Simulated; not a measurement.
**I(V) of Cr(100) / 2 layers MgO / Al(100)**

How much leaks through the barrier in Cr(100) / 2 layers MgO / Al(100)?

Main program and level: unnamed code; plane-wave DFT, PBE+D3(BJ), PAW files; relaxation of a short slab with its lowest layers held; PAW set soft_1, in the first sound run; inputs show where later runs differ.

### Step 1. Set-up

The cell holds 12 atoms: 4 Cr, 2 O, 2 Mg and 4 Al. Cell: a = 2.884 Å, b = 2.884 Å, c = 31.922 Å, α = 90.0°, β = 90.0°, γ = 90.0°. It derives from MgO and Al and Cr. Vacuum lies along c.

### Step 2. Relaxing the junction's middle

The distances at the junction aren't known in advance. A short slab of four layers a side finds them cheaply; its lowest layers are held. D3(BJ) dispersion is added in case the barrier binds weakly; it also acts between the metal's atoms, where it tends to overbind.

Contents of input.yaml:

```yaml
crystal:
  lattice:
    - [2.8839, 0.0, 0.0]
    - [0.0, 2.8839, 0.0]
    - [0.0, 0.0, 31.9222862102]
  atoms:
    - { symbol: Cr, position: [0.5, 0.5, 0.1879564628] }
    - { symbol: Cr, position: [0.0, 0.0, 0.2331270997] }
    - { symbol: Cr, position: [0.5, 0.5, 0.2782977366] }
    - { symbol: Cr, position: [0.0, 0.0, 0.3234683735] }
    - { symbol: O, position: [0.0, 0.0, 0.3901542405] }
    - { symbol: Mg, position: [0.5, 0.5, 0.3901542405] }
    - { symbol: O, position: [0.5, 0.5, 0.458287246] }
    - { symbol: Mg, position: [0.0, 0.0, 0.458287246] }
    - { symbol: Al, position: [0.5, 0.5, 0.5306872459] }
    - { symbol: Al, position: [0.0, 0.0, 0.5931465992] }
    - { symbol: Al, position: [0.5, 0.5, 0.6556059525] }
    - { symbol: Al, position: [0.0, 0.0, 0.7180653058] }
kpoints:
  mp_grid: { grid: [9, 9, 1] }
hamiltonian:
  xc: pbe
  dispersion: d3bj
  pseudopotentials: { kind: paw, paw: { folder: soft_1 } }
scf:
  occupations: { method: fermi_dirac, width: 0.1 }
relax:
  f_tol: 0.03
  max_steps: 80
  constraints: [{ sites: [0, 1] }]
output:
  write_potential: true
  write_density: true
  volumetric_format: npy
```

Run with:

```console
> dft run input.yaml --threads 4 --pin off --max-ram 15360MiB --backend cpu --events-out ev --progress --plain --runs-dir out
```

Numbers of over 12 decimals in the logs are rounded to 6 here.

The log of the run:

```text
Engine: dft, aarch64-unknown-linux-gnu
Pseudopotentials: kind: paw
Pseudopotential: Cr, paw, valence charge 14, recommended cutoff 420 eV (normal), soft_1/Cr.paw
Pseudopotential: O, paw, valence charge 6, recommended cutoff 420 eV (normal), soft_1/O.paw
Pseudopotential: Mg, paw, valence charge 10, recommended cutoff 420 eV (normal), soft_1/Mg.paw
Pseudopotential: Al, paw, valence charge 3, recommended cutoff 420 eV (normal), soft_1/Al.paw
Functional definition: PBE
  parameter kappa = 0.804
  parameter beta = 0.066725
  exchange = pbe_x(kappa = kappa, mu = beta*pi^2/3)
  correlation = pbe_c(beta = beta)
Crystal: 12 atoms, lattice volume = 265.494 Å³
Basis set: ecut = 420 eV, 5167 PW (Γ), exchange–correlation on 40×40×432 points (8 copies of the dense FFT grid, shifted against one another)
Bands: 62, of which v1, the nominal top of the filled ones, is band 50 counted from 1 (49 counted from 0)
Symmetry: 8 space group operations
Space group: P4mm (ITA 99), of the structure as read, at distance tolerance 6.4e-5 Å
k-points: 15 of 81
Non-local potential: Cr, projectors of the file, l = 0: 3, l = 1: 2, l = 2: 3, l = 3: 1
Non-local potential: O, projectors of the file, l = 0: 2, l = 1: 2, l = 2: 1
Non-local potential: Mg, projectors of the file, l = 0: 3, l = 1: 2, l = 2: 1
Non-local potential: Al, projectors of the file, l = 0: 2, l = 1: 2, l = 2: 1
PAW form: soft (Blöchl's): semilocal exchange-correlation on the pseudo side does not see the compensation charge
PAW one-centre angular grid: Cr, 590 points (default); XC on 64 Gauss nodes
PAW one-centre angular grid: O, 110 points (default); XC on 64 Gauss nodes
PAW one-centre angular grid: Mg, 110 points (default); XC on 64 Gauss nodes
PAW one-centre angular grid: Al, 110 points (default); XC on 64 Gauss nodes
Initial density: superposition of atomic densities (neutral atoms: chi_scale 0, normalization atom)
Initial wavefunctions: pseudopotential atomic-orbital guess
Functional: x = pbe(κ = 0.804, μ = 0.219515), c = pbe(β = 0.066725)
SCF iter   1: F=—  HF=-20660.126675 eV  |F-HF|=—  |Δ(HF+E_count)|=         —  Δρ=1.47e-1  dr2=1.92e2  ethr=3.10e-3  ⟨swp⟩=9.0  Hψ=4568  notcnv=0
preconditioner: auto → LDOS  [metal: Δε(μ)=0.033 eV  Ē_g=6.151 eV  σ=0.100 eV  W_gap=0.08  n_scr=58 (ndim 8)  ℏωp=15.8 eV  f_vac=0.356  D(μ)=9.06/eV (n_scr^D=76)  β→1.0]
SCF iter   2: F=—  HF=-20667.434395 eV  |F-HF|=—  |Δ(HF+E_count)|=    7.31e0  Δρ=2.34e-1  dr2=3.97e2  ethr=3.10e-3  ⟨swp⟩=5.9  Hψ=2907  notcnv=0  defer=1
SCF iter   3: F=—  HF=-20648.962263 eV  |F-HF|=—  |Δ(HF+E_count)|=    1.85e1  Δρ=4.69e-2  dr2=1.31e1  ethr=3.10e-3  ⟨swp⟩=4.9  Hψ=2455  notcnv=0
SCF iter   4: F=—  HF=-20648.172980 eV  |F-HF|=—  |Δ(HF+E_count)|=   7.89e-1  Δρ=2.84e-2  dr2=6.14e0  ethr=3.10e-3  ⟨swp⟩=3.1  Hψ=2049  notcnv=0
SCF iter   5: F=—  HF=-20648.047762 eV  |F-HF|=—  |Δ(HF+E_count)|=   1.25e-1  Δρ=1.58e-2  dr2=2.53e0  ethr=3.10e-3  ⟨swp⟩=2.2  Hψ=1393  notcnv=0
SCF iter   6: F=—  HF=-20648.030016 eV  |F-HF|=—  |Δ(HF+E_count)|=   1.77e-2  Δρ=6.87e-3  dr2=3.42e-1  ethr=2.53e-3  ⟨swp⟩=2.1  Hψ=1171  notcnv=0
SCF iter   7: F=—  HF=-20648.022426 eV  |F-HF|=—  |Δ(HF+E_count)|=   7.59e-3  Δρ=1.92e-3  dr2=2.16e-2  ethr=3.42e-4  ⟨swp⟩=2.0  Hψ=1329  notcnv=0
SCF iter   8: F=—  HF=-20648.022586 eV  |F-HF|=—  |Δ(HF+E_count)|=   1.60e-4  Δρ=1.70e-3  dr2=2.91e-2  ethr=2.16e-5  ⟨swp⟩=2.0  Hψ=1191  notcnv=0
SCF iter   9: F=—  HF=-20648.022582 eV  |F-HF|=—  |Δ(HF+E_count)|=   4.03e-6  Δρ=7.22e-4  dr2=2.89e-3  ethr=2.16e-5  ⟨swp⟩=1.0  Hψ=930  notcnv=0
SCF iter  10: F=—  HF=-20648.022513 eV  |F-HF|=—  |Δ(HF+E_count)|=   6.95e-5  Δρ=1.42e-4  dr2=2.67e-4  ethr=2.89e-6  ⟨swp⟩=1.6  Hψ=1093  notcnv=0
SCF iter  11: F=—  HF=-20648.022515 eV  |F-HF|=—  |Δ(HF+E_count)|=   2.49e-6  Δρ=6.74e-5  dr2=3.38e-5  ethr=2.67e-7  ⟨swp⟩=2.0  Hψ=1198  notcnv=0
SCF iter  12: F=-20648.022514 eV  HF=-20648.022518 eV  |F-HF|=4.11e-6  |Δ(HF+E_count)|=   3.15e-6  Δρ=2.94e-5  dr2=4.83e-6  ethr=2.25e-8  ⟨swp⟩=13.0  Hψ=8807  notcnv=0
SCF 1 converged in 12 iterations: F = -20648.022514 eV  dr2 = 4.83e-6
  greatest PAW one-centre occupation: 1.000 electrons in one spin orbital (limit 2), on the Cr atom at site 1 (counted from 0), in its partial waves of l = 0
relax step   1: F+E_penalty+E_count = -20648.02251432 eV  Δ(F+E_penalty+E_count) = +0.000e0 eV  max|allowed force component| = 1.330e0 eV/Å  Δτ_max = 0.0000 Å  (12 SCF iters, dr2 threshold 2.25e-5 eV, accepted)
Initial density: handed on by an earlier stage of this run
Initial wavefunctions: those handed on with the density
SCF iter   1: F=—  HF=-20648.405139 eV  |F-HF|=—  |Δ(HF+E_count)|=         —  Δρ=1.59e-2  dr2=4.51e0  ethr=3.10e-3  ⟨swp⟩=6.1  Hψ=2813  notcnv=0
preconditioner: auto → LDOS  [metal: Δε(μ)=0.023 eV  Ē_g=5.844 eV  σ=0.100 eV  W_gap=0.06  n_scr=58 (ndim 8)  ℏωp=16.4 eV  f_vac=0.362  D(μ)=9.64/eV (n_scr^D=78)  β→1.0]
SCF iter   2: F=—  HF=-20648.350377 eV  |F-HF|=—  |Δ(HF+E_count)|=   5.48e-2  Δρ=1.67e-2  dr2=1.12e0  ethr=3.10e-3  ⟨swp⟩=2.1  Hψ=1606  notcnv=0
SCF iter   3: F=—  HF=-20648.274131 eV  |F-HF|=—  |Δ(HF+E_count)|=   7.62e-2  Δρ=1.09e-2  dr2=4.07e-1  ethr=1.12e-3  ⟨swp⟩=2.1  Hψ=1441  notcnv=0
SCF iter   4: F=—  HF=-20648.251490 eV  |F-HF|=—  |Δ(HF+E_count)|=   2.26e-2  Δρ=1.08e-3  dr2=7.04e-3  ethr=4.07e-4  ⟨swp⟩=2.0  Hψ=1188  notcnv=0
SCF iter   5: F=—  HF=-20648.251238 eV  |F-HF|=—  |Δ(HF+E_count)|=   2.51e-4  Δρ=3.06e-4  dr2=1.76e-3  ethr=7.04e-6  ⟨swp⟩=2.1  Hψ=1284  notcnv=0
SCF iter   6: F=—  HF=-20648.251225 eV  |F-HF|=—  |Δ(HF+E_count)|=   1.32e-5  Δρ=1.20e-4  dr2=1.76e-4  ethr=1.76e-6  ⟨swp⟩=1.5  Hψ=1015  notcnv=0
SCF iter   7: F=-20648.251218 eV  HF=-20648.251230 eV  |F-HF|=1.29e-5  |Δ(HF+E_count)|=   5.33e-6  Δρ=6.18e-5  dr2=1.70e-5  ethr=1.00e-7  ⟨swp⟩=11.9  Hψ=9199  notcnv=0
SCF 2 converged in 7 iterations: F = -20648.251218 eV  dr2 = 1.70e-5
  greatest PAW one-centre occupation: 1.000 electrons in one spin orbital (limit 2), on the Cr atom at site 2 (counted from 0), in its partial waves of l = 0
relax step   2: F+E_penalty+E_count = -20648.25121754 eV  Δ(F+E_penalty+E_count) = -2.287e-1 eV  max|allowed force component| = 8.476e-1 eV/Å  Δτ_max = 0.1908 Å  (7 SCF iters, dr2 threshold 1.00e-4 eV, accepted)
SCF iter   1: F=—  HF=-20648.420854 eV  |F-HF|=—  |Δ(HF+E_count)|=         —  Δρ=1.79e-2  dr2=5.91e0  ethr=3.10e-3  ⟨swp⟩=4.1  Hψ=2476  notcnv=0
preconditioner: auto → LDOS  [metal: Δε(μ)=0.026 eV  Ē_g=5.968 eV  σ=0.100 eV  W_gap=0.07  n_scr=58 (ndim 8)  ℏωp=16.4 eV  f_vac=0.363  D(μ)=9.14/eV (n_scr^D=76)  β→1.0]
[...]
SCF 3 converged in 7 iterations: F = -20648.299857 eV  dr2 = 7.14e-6
  Residual-converged pass: ⟨swp⟩=1.0  Hψ=990  notcnv=0  max |occ|·‖R‖ = 7.1e-9 eV (tolerance 1.0e-8 eV)  dr2=7.14e-6  dr2_onsite=2.36e-7  max |Δocc| = 5.2e-11
relax step   3: F+E_penalty+E_count = -20648.29985695 eV  Δ(F+E_penalty+E_count) = -4.864e-2 eV  max|allowed force component| = 6.235e-1 eV/Å  Δτ_max = 0.1408 Å  (7 SCF iters, dr2 threshold 4.49e-5 eV, accepted)
[... from here on, the SCF cycles and remarks between the steps are left out ...]
relax step   4: F+E_penalty+E_count = -20648.31972807 eV  Δ(F+E_penalty+E_count) = -1.987e-2 eV  max|allowed force component| = 2.682e-1 eV/Å  Δτ_max = 0.0413 Å  (6 SCF iters, dr2 threshold 1.00e-4 eV, accepted)
relax step   5: F+E_penalty+E_count = -20648.33084710 eV  Δ(F+E_penalty+E_count) = -1.112e-2 eV  max|allowed force component| = 2.254e-1 eV/Å  Δτ_max = 0.0744 Å  (6 SCF iters, dr2 threshold 1.33e-5 eV, accepted)
relax step   6: F+E_penalty+E_count = -20648.36002411 eV  Δ(F+E_penalty+E_count) = -2.918e-2 eV  max|allowed force component| = 1.914e-1 eV/Å  Δτ_max = 0.1959 Å  (7 SCF iters, dr2 threshold 9.40e-6 eV, accepted)
relax step   7: F+E_penalty+E_count = -20648.36645248 eV  Δ(F+E_penalty+E_count) = -6.428e-3 eV  max|allowed force component| = 2.460e-1 eV/Å  Δτ_max = 0.1761 Å  (6 SCF iters, dr2 threshold 2.59e-5 eV, accepted)
relax step   8: F+E_penalty+E_count = -20648.35039780 eV  Δ(F+E_penalty+E_count) = +1.605e-2 eV  max|allowed force component| = 3.057e-1 eV/Å  Δτ_max = 0.1436 Å  (6 SCF iters, dr2 threshold 4.36e-5 eV, rejected (line search))
relax step   9: F+E_penalty+E_count = -20648.37637548 eV  Δ(F+E_penalty+E_count) = -9.923e-3 eV  max|allowed force component| = 2.347e-1 eV/Å  Δτ_max = 0.0718 Å  (10 SCF iters, accepted)
relax step  10: F+E_penalty+E_count = -20648.38047707 eV  Δ(F+E_penalty+E_count) = -4.102e-3 eV  max|allowed force component| = 9.725e-2 eV/Å  Δτ_max = 0.0971 Å  (7 SCF iters, dr2 threshold 5.02e-5 eV, accepted)
relax step  11: F+E_penalty+E_count = -20648.38156311 eV  Δ(F+E_penalty+E_count) = -1.086e-3 eV  max|allowed force component| = 1.740e-2 eV/Å  Δτ_max = 0.0249 Å  (7 SCF iters, dr2 threshold 1.62e-6 eV, accepted)
iter 1 solved again at ethr=9.43e-10 eV; its pass at ethr=3.10e-3 eV (dr2=9.43e-7 eV) is discarded
SCF iter   1: F=—  HF=-20648.381536 eV  |F-HF|=—  |Δ(HF+E_count)|=         —  Δρ=1.07e-5  dr2=9.37e-7  ethr=9.43e-10  ⟨swp⟩=1.4  Hψ=2286  notcnv=0
preconditioner: auto → LDOS  [metal: Δε(μ)=0.041 eV  Ē_g=5.784 eV  σ=0.100 eV  W_gap=0.10  n_scr=58 (ndim 8)  ℏωp=16.4 eV  f_vac=0.348  D(μ)=10.58/eV (n_scr^D=86)  β→1.0]
SCF iter   2: F=—  HF=-20648.381564 eV  |F-HF|=—  |Δ(HF+E_count)|=   2.72e-5  Δρ=1.44e-5  dr2=1.26e-6  ethr=9.37e-10  ⟨swp⟩=2.1  Hψ=1726  notcnv=0
SCF iter   3: F=—  HF=-20648.381564 eV  |F-HF|=—  |Δ(HF+E_count)|=   1.32e-8  Δρ=7.74e-6  dr2=4.77e-7  ethr=9.37e-10  ⟨swp⟩=2.0  Hψ=1100  notcnv=0
SCF iter   4: F=—  HF=-20648.381564 eV  |F-HF|=—  |Δ(HF+E_count)|=   4.20e-9  Δρ=4.07e-6  dr2=1.06e-7  ethr=4.77e-10  ⟨swp⟩=1.5  Hψ=982  notcnv=0
SCF iter   5: F=-20648.381564 eV  HF=-20648.381564 eV  |F-HF|=9.12e-9  |Δ(HF+E_count)|=   5.39e-9  Δρ=1.60e-6  dr2=9.95e-9  ethr=1.00e-10  ⟨swp⟩=10.0  Hψ=6219  notcnv=0
SCF 12 converged in 5 iterations: F = -20648.381564 eV  dr2 = 9.95e-9
relax step  12: F+E_penalty+E_count = -20648.38156354 eV  Δ(F+E_penalty+E_count) = -4.252e-7 eV  max|allowed force component| = 1.732e-2 eV/Å  Δτ_max = 0.0000 Å  (5 SCF iters, accepted)
NSCF: frozen V_eff on 15 k-points
the band table was solved once a step of the walk had ended and its energy, with any forces and stress, was formed, with the checks that follow a solve (4065 applications of the Hamiltonian). They found nothing against the state; the energy, forces and stress were not computed again (output.eigenvalues in the input reference)
WARN: The output density's exchange-correlation potential varies sharply where the density is thin. Do not read a vacuum level from v_tot or v_xc, or from such a field of the output density. On a cell that repeats whose density bears no net charge and no dipole along the vacuum's axis use v_es (v_loc + v_h of the components); under efield.dipole_correction with no amplitude use v_es + v_field, which holds any externa [...]
SCF converged after 5 iterations
Free energy (F): -20648.381564 eV
Harris-Foulkes:  -20648.381564 eV  (|F-HF|=9.12e-9)
Internal energy: -20648.045627 eV  (E = F + TS)
E sigma→0 (E₀):  -20648.213595 eV
Entropy (-TS):   -0.335937 eV (-27.995 meV/atom)
Fermi energy:    5.167024 eV
--- Per-component energies (eV) ---
  E_band       = -2121.038780
  E_kinetic    = 1780.312955
  E_local      = -195677.495840  (includes V_loc(G=0)·N_el)
  E_nonlocal   = 706.409852
  E_hartree    = 96647.812487
  E_xc         = -809.857055
  E_vxc        = -956.839391  (∫ρ·V_xc dr)
  E_paw        = -7680.983256  (= ΣΔE_a)
  E_vpaw       = -1269.075127  (= ΣTr[D̂ρ^β])
  E_aug_tail   = 0.004767  (compensation charges beyond the density's cutoff)
  E_ewald      = 84389.411190
  E_disp       = -3.660726  (pairwise vdW)
  E_smearing   = -0.335937  (= −TS)
  E_closure    = 0.000000  (closes the sum)
  Σ components = -20648.381564   (vs F -20648.381564, Δ=0.00e0)
--- Forces (eV/Å), atoms counted from 1 ---
  atom   1  Cr     0.00000000    -0.00000000     1.82031322
  atom   2  Cr    -0.00000000    -0.00000000    -1.80917895
  atom   3  Cr    -0.00000000    -0.00000000    -0.01732095
  atom   4  Cr    -0.00000000     0.00000000    -0.00190577
  atom   5  O      0.00000000    -0.00000000     0.01195887
  atom   6  Mg     0.00000000    -0.00000000     0.00779406
  atom   7  O     -0.00000000    -0.00000000    -0.00717811
  atom   8  Mg    -0.00000000     0.00000000    -0.00891911
  atom   9  Al    -0.00000000     0.00000000    -0.00448251
  atom  10  Al    -0.00000000     0.00000000    -0.00544680
  atom  11  Al     0.00000000     0.00000000     0.00472134
  atom  12  Al     0.00000000     0.00000000     0.00962820
  max |Σ_I F_I| component: 1.65e-5 eV/Å
--- Band table (eV; the first three rows and the last of 15) ---
  k-point 0: bands = [... 46 lower, 4.8143, 4.9503, 4.9503, 5.0023, 5.5112, 5.7965, 5.7965, 6.1475, ... 8 higher]
  k-point 1: bands = [... 46 lower, 4.7961, 4.9936, 5.0560, 5.2134, 5.2898, 5.8745, 6.1570, 6.1911, ... 8 higher]
  k-point 2: bands = [... 46 lower, 4.6935, 4.9415, 4.9726, 5.0767, 5.0882, 5.6492, 5.9316, 6.1884, ... 8 higher]
  k-point 14: bands = [... 46 lower, 4.0863, 4.7388, 5.2974, 5.5820, 5.9374, 5.9675, 6.0377, 6.2251, ... 8 higher]
--- Relaxed structure (12 steps of the walk, 11 accepted, 0 SCFs on fresh bases) ---
  F+E_penalty+E_count = -20648.38156354 eV   max|allowed force component| = 1.732e-2 eV/Å
  atoms:
    - { symbol: Cr, position: [0.5, 0.5, 0.187956] }
    - { symbol: Cr, position: [0.0, 0.0, 0.233127] }
    - { symbol: Cr, position: [0.5, 0.5, 0.279389] }
    - { symbol: Cr, position: [-1.1903106302754202e-17, 0, 0.317934] }
    - { symbol: O, position: [-2.1910059529627254e-17, 0.0, 0.379966] }
    - { symbol: Mg, position: [0.5, 0.5, 0.384220] }
    - { symbol: O, position: [0.5, 0.5, 0.448469] }
    - { symbol: Mg, position: [-1.1605735919896149e-18, 0.0, 0.457748] }
    - { symbol: Al, position: [0.5, 0.5, 0.541753] }
    - { symbol: Al, position: [2.4585212515498055e-17, 0.0, 0.604578] }
    - { symbol: Al, position: [0.5, 0.5, 0.667478] }
    - { symbol: Al, position: [2.7038645512046244e-17, 0.0, 0.730638] }
```

It took 85 s on 4 threads of Arm Neoverse V1, shared host; peak memory 0.78 GiB.

This run has no spin polarisation, although Cr can carry a moment.

Relaxation path:

```csv
step,energy less that of the first step (eV),largest force component (eV/Å)
1,0.0000,1.3296
2,-0.2287,0.8476
3,-0.2773,0.6235
4,-0.2972,0.2682
5,-0.3083,0.2254
6,-0.3375,0.1914
7,-0.3439,0.2460
8,-0.3279,0.3057
9,-0.3539,0.2347
10,-0.3580,0.0972
11,-0.3590,0.0174
12,-0.3590,0.0173
```

Relaxation step 8 was tried and not accepted.

The run keeps the 8 symmetry operations that it works with, so distortions that break them were not tested.

The atoms that moved most (Å):

```
atom     dx     dy      dz  length
Al12  0.000  0.000   0.401   0.401
Al11  0.000  0.000   0.379   0.379
Al10  0.000  0.000   0.365   0.365
 Al9  0.000  0.000   0.353   0.353
  O5  0.000  0.000  -0.325   0.325
  O7  0.000  0.000  -0.313   0.313
 Mg6  0.000  0.000  -0.189   0.189
 Cr4  0.000  0.000  -0.177   0.177
```

Final coordinates:

```cif
data_structure
_symmetry_space_group_name_H-M 'P 1'
_symmetry_Int_Tables_number 1
_cell_length_a 2.8839
_cell_length_b 2.8839
_cell_length_c 31.9223
_cell_angle_alpha 90.000
_cell_angle_beta 90.000
_cell_angle_gamma 90.000
_cell_volume 265.49
loop_
_atom_site_label
_atom_site_type_symbol
_atom_site_fract_x
_atom_site_fract_y
_atom_site_fract_z
_atom_site_occupancy
Cr1 Cr 0.50000 0.50000 0.18796 1
Cr2 Cr 0.00000 0.00000 0.23313 1
Cr3 Cr 0.50000 0.50000 0.27939 1
Cr4 Cr 0.00000 0.00000 0.31793 1
O5 O 0.00000 0.00000 0.37997 1
Mg6 Mg 0.50000 0.50000 0.38422 1
O7 O 0.50000 0.50000 0.44847 1
Mg8 Mg 0.00000 0.00000 0.45775 1
Al9 Al 0.50000 0.50000 0.54175 1
Al10 Al 0.00000 0.00000 0.60458 1
Al11 Al 0.50000 0.50000 0.66748 1
Al12 Al 0.00000 0.00000 0.73064 1
```

Numbers from this step:

```yaml
free_energy: -20648.3816 eV
energy_at_zero_smearing: -20648.2136 eV
fermi_energy: 5.167 eV
```

The largest force component on a free atom ends at 0.017 eV/Å, under the tolerance of 0.03, after 12 steps.

(Part 1 of 2 ends here.)

[Logs are printed without paths, hosts, clocks, repeated set-up lines and the standing remarks that a program may print on its own settings, such as how far it seeks lower states.]

[Hosts, paths, dates, database ids (printed as entryN), source tags and the programs' standing remarks are cut or masked in the printed files.]
